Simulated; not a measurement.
# TeMoS (2H monolayer): band gap by G0W0 on LDA, part 2 of 2

How far does one-shot GW move the LDA gap of TeMoS (2H monolayer)?

LDA, then G0W0 on it, plane waves, PAW. Known limits of the many-body steps: not at the basis limit; coarse mesh for a sheet; no spin-orbit coupling.

So far. Step 2 (The LDA band structure): The gap is indirect, with the least direct gap 0.39 eV higher. Step 3 (One-shot GW): The gap on the mesh goes from 1.22 eV to 1.90 eV, a correction of +0.68 eV. Between the two edge states, bare exchange in place of the xc potential would open the gap by 5.01 eV, and correlation takes back 4.33 eV. The start differs from the 1.19 eV found before because this mesh misses an edge.

### Step 3. One-shot GW (continued)

Level of this step: G0W0 on LDA, plane waves, PAW; PAW set soft_1.

Limits: finite bands, cutoff and mesh; coarse mesh for a sheet; no spin-orbit coupling. v1 is the top filled band, c1 the lowest empty one. Levels before and after the correction, in eV, zero at the valence-band top of each column:

|  | conduction bottom | valence top |
| --- | --- | --- |
| Kohn-Sham | 1.22 | 0.00 |
| G0W0 | 1.90 | 0.00 |

```csv
,level,occupation,energy (eV)
Kohn-Sham,Γ v2,2,-0.957
Kohn-Sham,Γ v1,2,0.000
Kohn-Sham,Γ c1-c2,0,2.736
Kohn-Sham,(0.167 0.167 0) v2,2,-1.580
Kohn-Sham,(0.167 0.167 0) v1,2,-0.434
Kohn-Sham,(0.167 0.167 0) c1,0,1.229
Kohn-Sham,(0.167 0.167 0) c2,0,2.032
G0W0,Γ v2,2,-0.762
G0W0,Γ v1,2,0.000
G0W0,Γ c1-c2,0,3.395
G0W0,(0.167 0.167 0) v2,2,-1.710
G0W0,(0.167 0.167 0) v1,2,-0.417
G0W0,(0.167 0.167 0) c1,0,1.904
G0W0,(0.167 0.167 0) c2,0,2.745
```

How the two edges are built up, in eV (the quasiparticle level is the starting level plus Σx plus Σc less Vxc):

| run | edge | start | Σx | Σc | Vxc | Z | QP |
| --- | --- | --- | --- | --- | --- | --- | --- |
| G0W0 | valence top | -5.41 | -17.89 | 0.81 | -17.16 | 0.71 | -5.33 |
| G0W0 | conduction bottom | -4.18 | -13.49 | -3.52 | -17.77 | 0.72 | -3.43 |

The mesh misses an edge: the LDA gap is 1.22 eV on it and 1.19 eV over path and its own mesh together. Taking the shift of +0.68 eV as rigid gives 1.87 eV for the zone.

### Step 4. Spin-orbit coupling

Spin-orbit coupling can split or shift the edges; a non-collinear run measures by how much.

This step: DFT, LDA with spin-orbit coupling, plane waves, PAW; PAW set soft_1.

File input.yaml:

```yaml
crystal:
  lattice:
    - [3.2925139257, 0.0, 0.0]
    - [-1.6462569628, 2.851400702, 0.0]
    - [0.0, 0.0, 29.9]
  atoms:
    - { symbol: Mo, position: [0.3333333333, 0.6666666667, 0.5071447089] }
    - { symbol: S, position: [0.6666666667, 0.3333333333, 0.5560503615] }
    - { symbol: Te, position: [0.6666666667, 0.3333333333, 0.4439496385] }
  periodic: [true, true, false]
kpoints:
  mp_grid: { grid: [6, 6, 1] }
  band_path:
    path:
      - [0.0, 0.0, 0.0]
      - [0.5, 0.0, 0.0]
      - [0.3333333333, 0.3333333333, 0.0]
      - [0.05, 0.0, 0.0]
      - [0.2, 0.2, 0.0]
    npoints: 1
hamiltonian:
  xc: lda
  pseudopotentials: { kind: paw_fr, paw: { folder: soft_1 }, xc_functional: pbe }
scf:
  occupations: { method: fermi_dirac, width: 0.02 }
  n_extra_bands: 10
magnetization:
  noncollinear: true
  spin_orbit: true
output:
  eigenvalues: true
```

Run with:

```console
> dft run input.yaml --threads 4 --pin off --max-ram 17510MiB --backend cpu --events-out ev --progress --plain --runs-dir out
```

Numbers of over 12 decimals in the logs are rounded to 6 here.

The log of the run:

```text
[...]
non-collinear run that drives no moment, with spin-orbit: no starting moment large enough to seed its density (crystal.atoms[].spin), no starting occupations that ask for one, no magnetisation constraint and no magnetic field, so the semilocal B_xc is pinned to zero
Crystal: 3 atoms, lattice volume = 280.709 Å³
Basis set: ecut = 420 eV, 5583 PW (Γ)
Bands: 46, of which v1, the nominal top of the filled ones, is band 36 counted from 1 (35 counted from 0)
Symmetry: 6 space group operations + 6 with time reversal
[...]
k-points: 7 of 36 (time reversal used)
Projection manifold: j_resolved (fully-relativistic pseudo-atomic orbitals)
[...]
SCF iter   1: F=—  HF=-12546.182367 eV  |F-HF|=—  |Δ(HF+E_count)|=         —  Δρ=3.14e-2  dr2=4.96e0  dr2_m=0.00e0 (ungated)  ethr=3.10e-3  |M|=0.00e0 ∫|m|=0.00e0 μB  |m|>n=0.0e0 m-floor=0.0e0 τ_xc=0.0e0  β_m=0.30  ⟨swp⟩=21.1  Hψ=2845  notcnv=0  defer=1
[...]
spin=Noncollinear: Resta preconditioning applied to the charge; magnetization (m_x, m_y, m_z) channels mix plain (no charge-response kernel on spin).
SCF iter   2: F=—  HF=-12545.247090 eV  |F-HF|=—  |Δ(HF+E_count)|=   9.35e-1  Δρ=1.30e-2  dr2=1.09e0  dr2_m=0.00e0 (ungated)  ethr=3.10e-3  |M|=0.00e0 ∫|m|=0.00e0 μB  |m|>n=0.0e0 m-floor=0.0e0 τ_xc=0.0e0  β_m=0.31  ⟨swp⟩=4.1  Hψ=790  notcnv=0  defer=22
[...]
SCF iter  12: F=-12545.005046 eV  HF=-12545.005046 eV  |F-HF|=2.93e-8  |Δ(HF+E_count)|=   8.89e-8  Δρ=1.78e-6  dr2=3.15e-8  dr2_m=0.00e0 (ungated)  ethr=2.78e-10  |M|=0.00e0 ∫|m|=0.00e0 μB  |m|>n=0.0e0 m-floor=0.0e0 τ_xc=0.0e0  ⟨swp⟩=20.9  Hψ=1780  notcnv=0
SCF 1 converged in 12 iterations: F = -12545.005046 eV  dr2 = 3.15e-8
[...]
SCF converged after 12 iterations
Magnetization: |M| = 0.0000 μB,  M = (+0.0000, +0.0000, +0.0000) μB
Absolute magnetization: 0.0000 μB (∫|m|)
  site 0: m = (+0.0000, +0.0000, +0.0000) μB, |m| = 0.0000 μB  (R = 0.99 Å)
  site 1: m = (+0.0000, +0.0000, +0.0000) μB, |m| = 0.0000 μB  (R = 0.99 Å)
  site 2: m = (+0.0000, +0.0000, +0.0000) μB, |m| = 0.0000 μB  (R = 1.11 Å)
Free energy (F): -12545.005046 eV
[...]
Internal energy: -12545.005046 eV  (E = F + TS)
E sigma→0 (E₀):  -12545.005046 eV
Fermi energy:    -4.818383 eV
[...]
--- Band table (eV; the first three rows and the last of 7) ---
  k-point 0: bands = [... 32 lower, -6.2940, -6.2940, -5.4038, -5.4038, -2.7043 (-2.7043°), -2.7043 (-2.7043°), -2.6497 (-2.6497°), -2.6497 (-2.6497°), ... 6 higher]
  k-point 1: bands = [... 32 lower, -6.5843, -6.5279, -5.6331, -5.5906, -3.4220, -3.4128, -2.9008, -2.8517, ... 6 higher]
  k-point 2: bands = [... 32 lower, -6.3737, -6.3439, -6.2280, -6.2066, -3.9914, -3.9455, -3.4293, -3.4211, ... 6 higher]
  k-point 6: bands = [... 32 lower, -7.4990, -7.4834, -5.8521, -5.6649, -4.1999, -4.1716, -3.1945, -3.1894, ... 6 higher]
  ° read free of the cell's end (the report's vacuum.weakly_bound_levels)
```

The job ended after 9.9 s (4 threads of Arm Neoverse V2, shared host; peak memory 1.2 GiB; 38 s of CPU time).

Numbers from this step:

| Property | Result |
| --- | --- |
| gap | 1.165 eV |
| valence top at | k = (0.050, 0.000, 0.000) |
| conduction bottom at | k = (0.200, 0.200, 0.000) |
| least direct gap | 1.465 eV |
| cell height | 29.9 Å |
| thickness between outer atoms | 3.352 Å |
| ionisation potential (top face) | 6.117 eV |
| electron affinity (top face) | 4.951 eV |

The gap stands −0.03 eV against LDA.

With spin-orbit coupling the LDA gap goes from 1.191 eV to 1.165 eV, a change of −0.026 eV, read at the same corners and edge points and on the mesh. Added to the G0W0 gap, 1.872 eV (1.904 eV on the mesh, less 0.031 eV for edges off it), it gives 1.846 eV.

### Step 5. What came out

```
LDA gap                              : 1.19 eV, indirect
G0W0 gap on the mesh                 : 1.90 eV, from k = Γ to k = (0.167, 0.167, 0.000)
G0W0 gap over the zone (rigid shift) : 1.87 eV
with the spin-orbit change           : 1.85 eV
GW settings                          : 6×6×1 mesh, 414 empty bands, screening to 75 eV, PAW set soft_1 files
known limits                         : not at the basis limit; coarse mesh for a sheet
```

G0W0 changes the gap by +0.68 eV, from 1.22 eV to 1.90 eV on the mesh. The two states that bound the G0W0 gap shift by +0.08 and +0.76 eV on the run's own scale; in a sheet such absolute shifts are far from their band limit. Z is 0.71 and 0.72 at the edges, as usual for well-defined quasiparticles. The GW step took 2.6 min, about 47 times the 3.3 s of the LDA step. The run is at finite bands, cutoff and mesh; with a second rung (185 bands and 41 eV gave 1.89 eV, 432 bands and 75 eV 1.90 eV), a line in one over the bands estimates the limit at 1.91 eV on this mesh. The mesh in the plane is coarse for a sheet; gap and any exciton binding can still move on denser ones.

[Paths, hosts, dates, memory and timing lines, banners, echoed tables and standing remarks are left out of the program output.]

[Logs are printed without paths, hosts, clocks, repeated set-up lines and the standing remarks that a program may print on its own settings, such as how far it seeks lower states.]

[Runs of the session that timed out or met a known fault of the program may be left out.]

[Cells called generated may have been cut or substituted from an entry of the Crystallography Open Database or the Materials Project.]

[Hosts, paths, dates, database ids (printed as entryN), source tags and the programs' standing remarks are cut or masked in the printed files.]
